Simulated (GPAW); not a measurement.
## 1 ML Ni on Rh(111), fcc site, 1 substrate layers: a ladder in the plane-wave cutoff

Two starts of 1 ML Ni on Rh(111), fcc site, 1 substrate layers are run at each rung of the plane-wave cutoff. Which rung is enough?

Method: PBE; plane waves with GPAW's PAW setups, scalar-relativistic, in GPAW 26.7.0.

### Step 1. The structure

The cell holds 2 atoms: 1 Rh and 1 Ni. Its edges and angles: a = 2.684 Å, b = 2.684 Å, c = 16.065 Å, α = 90.0°, β = 90.0°, γ = 120.0°. pseudomorphic film on the substrate's lattice, hard-sphere layer spacings, unrelaxed, 14 A of vacuum. Vacuum lies along c.

As a file:

```cif
data_structure
_symmetry_space_group_name_H-M 'P 1'
_symmetry_Int_Tables_number 1
_cell_length_a 2.6840
_cell_length_b 2.6840
_cell_length_c 16.0653
_cell_angle_alpha 90.000
_cell_angle_beta 90.000
_cell_angle_gamma 120.000
_cell_volume 100.22
loop_
_atom_site_label
_atom_site_type_symbol
_atom_site_fract_x
_atom_site_fract_y
_atom_site_fract_z
_atom_site_occupancy
Rh1 Rh 0.00000 0.00000 0.43572 1
Ni2 Ni 0.66667 0.33333 0.56428 1
```

### Step 2. Rung 1 (250 eV), start ferro +

The ladder starts at a low cutoff and climbs, to see from where on the results stand still.

Contents of order1.py:

```python
import json
import numpy as np
from ase import Atoms
from ase.parallel import paropen, parprint
from gpaw import GPAW

atoms = Atoms(['Rh', 'Ni'],
    cell=[[2.683965, 0.0, 0.0],
         [-1.341983, 2.324382, 0.0],
         [0.0, 0.0, 16.065287]],
    scaled_positions=[[0.0, 0.0, 0.435722],
         [0.666667, 0.333333, 0.564278]],
    pbc=True,
    magmoms=[0.0, 1.0])
atoms.calc = GPAW(mode={'name': 'pw', 'ecut': 250},
    xc='PBE',
    kpts={'size': (12, 12, 1), 'gamma': True},
    occupations={'name': 'fermi-dirac', 'width': 0.05},
    convergence={'density': 1e-05, 'energy': 1e-05},
    maxiter=200,
    symmetry={'tolerance': 1e-4},
    txt='order1.txt')
e = atoms.get_potential_energy(force_consistent=True)
res = {'free_energy': e, 'energy_sigma0': atoms.get_potential_energy(), 'fermi_energy': atoms.calc.get_fermi_level()}
res['moments'] = atoms.get_magnetic_moments().tolist()
res['total'] = atoms.get_magnetic_moment()
parprint('site moments (muB):', np.round(res['moments'], 3))
parprint(f"total moment: {res['total']:.3f} muB")
parprint(f'free energy: {e:.6f} eV')
atoms.calc.write('order1.gpw')
with paropen('results.json', 'w') as f:
    json.dump(res, f)
```

Run with:

```
OMP_NUM_THREADS=1 mpirun -n 2 gpaw python order1.py > order1.log
```

Numbers of over 12 decimals in the logs are rounded to 6 here.

The program printed:

```text
site moments (muB): [0.766 0.981]
total moment: 1.730 muB
free energy: -12.277040 eV

--- order1.txt ---
Input parameters:
  mode=PW(ecut=250),
  convergence={'density': 1e-05, 'energy': 1e-05},
  kpts=MonkhorstPack(size=(12, 12, 1), gamma=True),
  maxiter=200,
  occupations=Occupations(name='fermi-dirac', width=0.05),
  symmetry=Symmetry(tolerance=0.0001),
  xc=XC(name='PBE')

Diagonalizing LCAO Hamiltonian
Converting LCAO to pw mode

           Ni

       Rh

Atoms  # Å, Bohr magnetons
|   | symbol |        x |        y |        z |    initial magnetic moments |
|---|--------|----------|----------|----------|-----------------------------|
| 0 |     Rh | 0.000000 | 0.000000 | 6.999999 | ( 0.0000,  0.0000,  0.0000) |
| 1 |     Ni | 1.341984 | 0.774793 | 9.065288 | ( 0.0000,  0.0000,  1.0000) |

Unit cell  # Å
| periodic |         x |        y |         z |   lengths |     angles |
|----------|-----------|----------|-----------|-----------|------------|
|      yes |  2.683965 | 0.000000 |  0.000000 |  2.683965 |  90.000000 |
|      yes | -1.341983 | 2.324382 |  0.000000 |  2.683965 |  90.000000 |
|      yes |  0.000000 | 0.000000 | 16.065287 | 16.065287 | 120.000008 |

Number of symmetries: 6

BZ-sampling:
  Number of BZ points: 144
  Number of IBZ points: 19

  Monkhorst-Pack size: [12, 12, 1]
  Monkhorst-Pack shift: [0.041667, 0.041667, 0.0]

Plane wave coefficients: 922
Cutoff: 250.0 eV

Spin-components: 2 (collinear spins)
Bands:           24
Projectors:      12
Spin-degeneracy: 1
Datatype:        complex128

Parallelization:
  kpt:    2
  domain: 1
  band:   1

Density:
  Valence electrons: 31.0
  Components: 2
  Grid points: [10 10 60]
  Charge: 0.0  # |e|

Potential:
  Grid points: [10 10 60]

[... setups left out ...]
Reference energy: -171502.645447  # eV

eigensolver:
  PPCG
  Converge bands: occupied
  niter=2

density mixing:
  MSR1-Mixer
  Pratt-step length: 0.05
  Maximum mixing coefficient: 0.75
  Old densities: 10
  SVD Regularization: 0.005
  Good broyden scale: 1.0
  Trust region scale: 1.0
  Backstep threshold: 4.0
  History deletion threshold: 6.0
  Fourier metric: weight=20.0, sigma=0.015

occupation numbers:
  Fermi-Dirac:
    width: 0.0500  # eV

poisson solver:
  ecut: 2000.0  # eV

xc functional:
  name: PBE with 2 nearest neighbor stencil

convergence criteria:
- Maximum integral of absolute [dens]ity change: 1e-05 electrons / valence electron
- Maximum [total energy] change in last 3 cyles: 1e-05 eV / valence electron
- Maximum integral of absolute [eigenst]ate change: 4e-08 eV^2 / valence electron
maximum number of iterations: 200

SCF iterations
|iter     |      energy | eigst |  dens |  magmom |
|---------|-------------|-------|-------|---------|
|iter:   1|       0s |  -15.407343 | -0.14 |       |  +1.0008|
|iter:   2|       1s |  -12.767350 | -1.30 | -0.84 |  +0.9581|
|iter:   3|       1s |  -12.632544 | -2.39 | -1.19 |  +0.9782|
|iter:   4|       2s |  -15.000758 | -1.27 | -1.10 |  +0.9653|
|iter:   5|       2s |  -12.223693 | -1.53 | -0.81 |  +0.9721|
|iter:   6|       3s |  -12.217177 | -2.43 | -1.51 |  +0.9954|
|iter:   7|       3s |  -12.268676 | -2.89 | -1.56 |  +1.0992|
|iter:   8|       3s |  -12.234098 | -3.46 | -1.50 |  +1.1289|
|iter:   9|       4s |  -12.245344 | -3.52 | -1.86 |  +1.2318|
|iter:  10|       4s |  -12.250159 | -3.87 | -1.82 |  +1.3597|
|iter:  11|       5s |  -12.257094 | -3.71 | -2.09 |  +1.5163|
|iter:  12|       5s |  -12.261593 | -3.93 | -2.15 |  +1.6301|
|iter:  13|       5s |  -12.261956 | -3.88 | -2.32 |  +1.7379|
|iter:  14|       6s |  -12.261961 | -4.84 | -2.90 |  +1.7281|
|iter:  15|       6s |  -12.262049c| -5.77 | -3.16 |  +1.7209|
|iter:  16|       7s |  -12.262176c| -5.55 | -3.43 |  +1.7323|
|iter:  17|       7s |  -12.262216c| -6.35 | -3.36 |  +1.7288|
|iter:  18|       8s |  -12.262232c| -6.97 | -4.13 |  +1.7300|
|iter:  19|       8s |  -12.262234c| -8.30c| -4.60 |  +1.7302|
|iter:  20|       9s |  -12.262232c| -7.66c| -4.55 |  +1.7301|
|iter:  21|       9s |  -12.262235c| -7.86c| -5.06c|  +1.7302|

Converged in 21 steps
Energy contributions relative to reference atoms: (reference = -171502.645447)

Energy contributions:
  Kinetic:           5.883101
  Coulomb:          -7.508417
  Zero:              0.667521
  External:          0.000000
  Xc:              -11.289635
  Entropy:          -0.029610
  Spinorbit:         0.000000
  ----------------------------
  Free energy:     -12.277040
  Extrapolated:    -12.262235

dipole moment: (-2.053839, -8.128231, 0.015443)  # |e|*Ang

Total magnetic moment: (0.000000, 0.000000, 1.730243)

Local magnetic moments
|        x |        y |        z |
|----------|----------|----------|
| 0.000000 | 0.000000 | 0.766244 |  # Rh   0
| 0.000000 | 0.000000 | 0.981401 |  # Ni   1

Fermi level: -1.214
Eigenvalues  # (at kpt = [-0.000, -0.000, 0.000])
| band index |      eig [eV] | occ [0-1] |      eig [eV] | occ [0-1] |
|------------|---------------|-----------|---------------|-----------|
|          0 |       -65.144 |     1.000 |       -63.978 |     1.000 |
|        ... |               |           |               |           |
|          9 |        -3.778 |     1.000 |        -3.307 |     1.000 |
|         10 |        -3.526 |     1.000 |        -2.766 |     1.000 |
|         11 |        -3.388 |     1.000 |        -2.383 |     1.000 |
|         12 |        -3.388 |     1.000 |        -2.383 |     1.000 |
|         13 |        -2.473 |     1.000 |        -1.988 |     1.000 |
|         14 |        -2.473 |     1.000 |        -1.578 |     0.999 |
|         15 |        -2.431 |     1.000 |        -1.578 |     0.999 |
|         16 |        -1.387 |     0.970 |        -0.558 |     0.000 |
|         17 |        -1.387 |     0.970 |        -0.558 |     0.000 |
|         18 |        -0.166 |     0.000 |        -0.090 |     0.000 |
|         19 |         3.577 |     0.000 |         3.615 |     0.000 |
|         20 |         3.810 |     0.000 |         3.853 |     0.000 |
|         21 |         5.550 |     0.000 |         5.582 |     0.000 |
|         22 |         6.602 |     0.000 |         6.687 |     0.000 |
|         23 |         9.552 |     0.000 |         9.601 |     0.000 |

No gap
No difference between direct/indirect transitions
```

Wall time 13 s (2 MPI ranks of Intel Xeon 6975P-C (Granite Rapids), shared host); peak memory 0.36 GiB; 25 s of CPU time.

Numbers from this step:

- magnetization: 1.730 μB
- final state: ferromagnetic
- largest moment: 0.9814 μB

After 21 cycles the largest moment stands at 0.981 μB.

### Step 3. Rung 1 (250 eV), start antiferro q=(0,1/2,0) +-

The second start gives the energy difference between the two end states, the quantity that is followed up the ladder. Its q is in fractions of the reciprocal vectors of the first run's cell.

Contents of order2.py:

```python
import json
import numpy as np
from ase import Atoms
from ase.parallel import paropen, parprint
from gpaw import GPAW

atoms = Atoms(['Rh', 'Rh', 'Ni', 'Ni'],
    cell=[[2.683965, 0.0, 0.0],
         [-2.683966, 4.648764, 0.0],
         [0.0, 0.0, 16.065287]],
    scaled_positions=[[0.0, 0.0, 0.435722],
         [0.0, 0.5, 0.435722],
         [0.666667, 0.1666665, 0.564278],
         [0.666667, 0.6666665, 0.564278]],
    pbc=True,
    magmoms=[0.0, 0.0, 1.0, -1.0])
atoms.calc = GPAW(mode={'name': 'pw', 'ecut': 250},
    xc='PBE',
    kpts={'size': (12, 6, 1), 'gamma': True},
    occupations={'name': 'fermi-dirac', 'width': 0.05},
    convergence={'density': 1e-05, 'energy': 1e-05},
    maxiter=200,
    symmetry={'tolerance': 1e-4},
    txt='order2.txt')
e = atoms.get_potential_energy(force_consistent=True)
res = {'free_energy': e, 'energy_sigma0': atoms.get_potential_energy(), 'fermi_energy': atoms.calc.get_fermi_level()}
res['moments'] = atoms.get_magnetic_moments().tolist()
res['total'] = atoms.get_magnetic_moment()
parprint('site moments (muB):', np.round(res['moments'], 3))
parprint(f"total moment: {res['total']:.3f} muB")
parprint(f'free energy: {e:.6f} eV')
atoms.calc.write('order2.gpw')
with paropen('results.json', 'w') as f:
    json.dump(res, f)
```

Run with:

```
OMP_NUM_THREADS=1 mpirun -n 2 gpaw python order2.py > order2.log
```

The program printed:

```text
site moments (muB): [ 0.041 -0.041  0.582 -0.582]
total moment: 0.000 muB
free energy: -24.339707 eV

--- order2.txt ---
Input parameters:
  mode=PW(ecut=250),
  convergence={'density': 1e-05, 'energy': 1e-05},
  kpts=MonkhorstPack(size=(12, 6, 1), gamma=True),
  maxiter=200,
  occupations=Occupations(name='fermi-dirac', width=0.05),
  symmetry=Symmetry(tolerance=0.0001),
  xc=XC(name='PBE')

Diagonalizing LCAO Hamiltonian
Converting LCAO to pw mode

            Ni

              Ni
        Rh

          Rh

Atoms  # Å, Bohr magnetons
|   | symbol |         x |        y |        z |    initial magnetic moments |
|---|--------|-----------|----------|----------|-----------------------------|
| 0 |     Rh |  0.000000 | 0.000000 | 6.999999 | ( 0.0000,  0.0000,  0.0000) |
| 1 |     Rh | -1.341983 | 2.324382 | 6.999999 | ( 0.0000,  0.0000,  0.0000) |
| 2 |     Ni |  1.341984 | 0.774793 | 9.065288 | ( 0.0000,  0.0000,  1.0000) |
| 3 |     Ni |  0.000001 | 3.099175 | 9.065288 | ( 0.0000,  0.0000, -1.0000) |

Number of symmetries: 1

BZ-sampling:
  Number of BZ points: 72
  Number of IBZ points: 38

  Monkhorst-Pack size: [12, 6, 1]
  Monkhorst-Pack shift: [0.041667, 0.083333, 0.0]

Plane wave coefficients: 1836
Cutoff: 250.0 eV

Spin-components: 2 (collinear spins)
Bands:           42
Projectors:      24
Spin-degeneracy: 1
Datatype:        complex128

Parallelization:
  kpt:    2
  domain: 1
  band:   1

Density:
  Valence electrons: 62.0
  Components: 2
  Grid points: [10 20 60]
  Charge: 0.0  # |e|

Potential:
  Grid points: [10 20 60]

[... setups left out ...]
Reference energy: -343005.290895  # eV

[...]
|iter:  31|      71s |  -24.293754c| -9.00c| -5.46c|  +0.0000|

Converged in 31 steps
Energy contributions relative to reference atoms: (reference = -343005.290895)

Energy contributions:
  Kinetic:           9.306013
  Coulomb:         -12.870275
  Zero:              1.343458
  External:          0.000000
  Xc:              -22.026997
  Entropy:          -0.091906
  Spinorbit:         0.000000
  ----------------------------
  Free energy:     -24.339707
  Extrapolated:    -24.293754

dipole moment: (-4.131801, -16.253860, 0.018195)  # |e|*Ang

Total magnetic moment: (0.000000, 0.000000, 0.000007)

Local magnetic moments
|        x |        y |         z |
|----------|----------|-----------|
| 0.000000 | 0.000000 |  0.040724 |  # Rh   0
| 0.000000 | 0.000000 | -0.040721 |  # Rh   1
| 0.000000 | 0.000000 |  0.581996 |  # Ni   2
| 0.000000 | 0.000000 | -0.581992 |  # Ni   3

Fermi level: -1.233
Eigenvalues  # (at kpt = [-0.000, 0.000, 0.000])
| band index |      eig [eV] | occ [0-1] |      eig [eV] | occ [0-1] |
|------------|---------------|-----------|---------------|-----------|
|          0 |       -64.778 |     1.000 |       -64.778 |     1.000 |
|        ... |               |           |               |           |
|         23 |        -2.709 |     1.000 |        -2.709 |     1.000 |
|         24 |        -2.270 |     1.000 |        -2.270 |     1.000 |
|         25 |        -2.061 |     1.000 |        -2.061 |     1.000 |
|         26 |        -1.923 |     1.000 |        -1.923 |     1.000 |
[...]
|         36 |         2.058 |     0.000 |         2.058 |     0.000 |
|         37 |         3.613 |     0.000 |         3.613 |     0.000 |
|         38 |         3.816 |     0.000 |         3.816 |     0.000 |
|        ... |               |           |               |           |
|         41 |         6.646 |     0.000 |         6.647 |     0.000 |

No gap
No difference between direct/indirect transitions
```

It took 78 s on 2 MPI ranks; peak memory 0.49 GiB; 2.6 min of CPU time.

Spin moment in the augmentation sphere by atom:

```
atom  spin moment in the augmentation sphere (μB)
 Rh1                                        0.041
 Rh2                                       -0.041
 Ni3                                        0.582
 Ni4                                       -0.582
```

Read from the output:

| Quantity | Value |
| --- | --- |
| magnetization | 0 μB |
| final state | antiferromagnetic |

This start lies +107.2 meV a seeded atom from the first; its largest moment is 0.582 μB.

### Step 4. Rung 2 (325 eV), start ferro +

order1.py is the script of step 2 with these lines changed:

```diff
@@ -14,3 +14,3 @@
     magmoms=[0.0, 1.0])
-atoms.calc = GPAW(mode={'name': 'pw', 'ecut': 250},
+atoms.calc = GPAW(mode={'name': 'pw', 'ecut': 325},
     xc='PBE',
```

Run with:

```
OMP_NUM_THREADS=1 mpirun -n 2 gpaw python order1.py > order1.log
```

The program printed:

```text
site moments (muB): [0.784 0.982]
total moment: 1.741 muB
free energy: -12.696017 eV

--- order1.txt ---
Input parameters:
  mode=PW(ecut=325),
  convergence={'density': 1e-05, 'energy': 1e-05},
  kpts=MonkhorstPack(size=(12, 12, 1), gamma=True),
  maxiter=200,
  occupations=Occupations(name='fermi-dirac', width=0.05),
  symmetry=Symmetry(tolerance=0.0001),
  xc=XC(name='PBE')

Diagonalizing LCAO Hamiltonian
[...]
|         11 |        -3.383 |     1.000 |        -2.378 |     1.000 |
|         12 |        -3.383 |     1.000 |        -2.378 |     1.000 |
[...]
|         20 |         3.798 |     0.000 |         3.839 |     0.000 |
|         21 |         5.566 |     0.000 |         5.598 |     0.000 |
|         22 |         6.612 |     0.000 |         6.698 |     0.000 |
|         23 |         9.562 |     0.000 |         9.609 |     0.000 |

No gap
No difference between direct/indirect transitions

[key lines of the parts left out:]
Free energy:     -12.696017
Converged in 22 steps
dipole moment: (-2.068050, -8.114273, 0.015019)  # |e|*Ang
Fermi level: -1.217
```

The job ended after 13 s (2 MPI ranks; peak memory 0.39 GiB; 26 s of CPU time).

Numbers from this step:

| Item | Value |
| --- | --- |
| magnetization | 1.741 μB |
| final state | ferromagnetic |
| largest moment | 0.9818 μB |

The largest moment is that of rung 1, at 1.0 times its CPU time.

### Step 5. Rung 2 (325 eV), start antiferro q=(0,1/2,0) +-

order2.py is the script of step 3 with these lines changed:

```diff
@@ -16,3 +16,3 @@
     magmoms=[0.0, 0.0, 1.0, -1.0])
-atoms.calc = GPAW(mode={'name': 'pw', 'ecut': 250},
+atoms.calc = GPAW(mode={'name': 'pw', 'ecut': 325},
     xc='PBE',
```

Run with:

```
OMP_NUM_THREADS=1 mpirun -n 2 gpaw python order2.py > order2.log
```

The program printed:

```text
site moments (muB): [ 0.045 -0.045  0.592 -0.592]
total moment: -0.000 muB
free energy: -25.174185 eV

--- order2.txt ---
Input parameters:
  mode=PW(ecut=325),
  convergence={'density': 1e-05, 'energy': 1e-05},
  kpts=MonkhorstPack(size=(12, 6, 1), gamma=True),
  maxiter=200,
  occupations=Occupations(name='fermi-dirac', width=0.05),
  symmetry=Symmetry(tolerance=0.0001),
  xc=XC(name='PBE')

[...]
|         26 |        -1.920 |     1.000 |        -1.920 |     1.000 |
[...]
|         36 |         2.077 |     0.000 |         2.077 |     0.000 |
|         37 |         3.631 |     0.000 |         3.631 |     0.000 |
|         38 |         3.803 |     0.000 |         3.803 |     0.000 |
|        ... |               |           |               |           |
|         41 |         6.668 |     0.000 |         6.670 |     0.000 |

No gap
No difference between direct/indirect transitions

[key lines of the parts left out:]
Free energy:     -25.174185
Converged in 23 steps
dipole moment: (-4.160124, -16.225572, 0.017622)  # |e|*Ang
Fermi level: -1.235
```

It took 82 s on 2 MPI ranks; peak memory 0.59 GiB.

This step gave:

* magnetization: 0 μB
* final state: antiferromagnetic
* largest moment: 0.5916 μB

This start lies +108.9 meV a seeded atom from the first, a change of +1.7 meV since rung 1; its largest moment is 0.592 μB.

### Step 6. Rung 3 (400 eV), start ferro +

order1.py is the script of step 4 with these lines changed:

```diff
@@ -14,3 +14,3 @@
     magmoms=[0.0, 1.0])
-atoms.calc = GPAW(mode={'name': 'pw', 'ecut': 325},
+atoms.calc = GPAW(mode={'name': 'pw', 'ecut': 400},
     xc='PBE',
```

Run with:

```
OMP_NUM_THREADS=1 mpirun -n 2 gpaw python order1.py > order1.log
```

The program printed:

```text
site moments (muB): [0.786 0.981]
total moment: 1.740 muB
free energy: -12.935679 eV

--- order1.txt ---
Input parameters:
  mode=PW(ecut=400),
  convergence={'density': 1e-05, 'energy': 1e-05},
  kpts=MonkhorstPack(size=(12, 12, 1), gamma=True),
  maxiter=200,
  occupations=Occupations(name='fermi-dirac', width=0.05),
  symmetry=Symmetry(tolerance=0.0001),
  xc=XC(name='PBE')

Diagonalizing LCAO Hamiltonian
[...]
|         11 |        -3.383 |     1.000 |        -2.379 |     1.000 |
|         12 |        -3.383 |     1.000 |        -2.379 |     1.000 |
[...]
|         20 |         3.798 |     0.000 |         3.835 |     0.000 |
|         21 |         5.571 |     0.000 |         5.600 |     0.000 |
|         22 |         6.609 |     0.000 |         6.691 |     0.000 |
|         23 |         9.564 |     0.000 |         9.609 |     0.000 |

No gap
No difference between direct/indirect transitions

[key lines of the parts left out:]
Free energy:     -12.935679
Converged in 24 steps
dipole moment: (-2.078371, -8.104620, 0.015070)  # |e|*Ang
Fermi level: -1.217
```

Run time: 19 s. Hardware: 2 MPI ranks; peak memory 0.42 GiB; 37 s of CPU time.

This step gave:

* magnetization: 1.740 μB
* final state: ferromagnetic
* largest moment: 0.9810 μB

The largest moment is that of rung 2, at 1.4 times its CPU time.

### Step 7. Rung 3 (400 eV), start antiferro q=(0,1/2,0) +-

order2.py is the script of step 5 with these lines changed:

```diff
@@ -16,3 +16,3 @@
     magmoms=[0.0, 0.0, 1.0, -1.0])
-atoms.calc = GPAW(mode={'name': 'pw', 'ecut': 325},
+atoms.calc = GPAW(mode={'name': 'pw', 'ecut': 400},
     xc='PBE',
```

Run with:

```
OMP_NUM_THREADS=1 mpirun -n 2 gpaw python order2.py > order2.log
```

The program printed:

```text
gpaw.KohnShamConvergenceError

--- order2.txt ---
Input parameters:
  mode=PW(ecut=400),
  convergence={'density': 1e-05, 'energy': 1e-05},
  kpts=MonkhorstPack(size=(12, 6, 1), gamma=True),
  maxiter=200,
  occupations=Occupations(name='fermi-dirac', width=0.05),
  symmetry=Symmetry(tolerance=0.0001),
  xc=XC(name='PBE')

Diagonalizing LCAO Hamiltonian
Converting LCAO to pw mode

            Ni

              Ni
        Rh

          Rh

Atoms  # Å, Bohr magnetons
|   | symbol |         x |        y |        z |    initial magnetic moments |
[...]
|iter:   5|      19s |  -25.601127 | -1.26 | -0.84 |  -0.0000|
|iter:   6|      23s |  -25.586668 | -2.09 | -1.57 |  +0.0001|
[...]
[... 180 iterations left out ...]
|iter: 191|     865s |  -25.616024 | -7.44c| -4.15 |  -0.0148|
[...]
|iter: 195|     883s |  -25.604405 | -5.09 | -3.22 |  -0.0154|
|iter: 196|     888s |  -25.615282 | -5.38 | -3.02 |  -0.0148|
|iter: 197|     893s |  -25.611954 | -6.71 | -3.68 |  -0.0151|
|iter: 198|     897s |  -25.614614 | -7.86c| -4.01 |  -0.0162|
|iter: 199|     902s |  -25.616692 | -7.83c| -4.28 |  -0.0178|
|iter: 200|     907s |  -25.618680 | -6.91 | -4.24 |  -0.0196|
```

The job ended after 15 min (2 MPI ranks; peak memory 0.69 GiB).

No converged result was reached; the numbers in the log don't describe the system.

A smaller mixing step or another start is the usual next try.

[end of part 1 of 2]

[Logs and program files are shortened in this print: banners, set-up blocks, solver, clock and traceback lines can be left out without a mark of their own.]

[Logs are printed without paths, hosts, clocks, repeated set-up lines and the standing remarks that a program may print on its own settings, such as how far it seeks lower states.]

[Hosts, paths, dates, database ids (printed as entryN), source tags and the programs' standing remarks are cut or masked in the printed files.]

[Where a cell is said to come from a database of computed structures, the database is the Materials Project.]
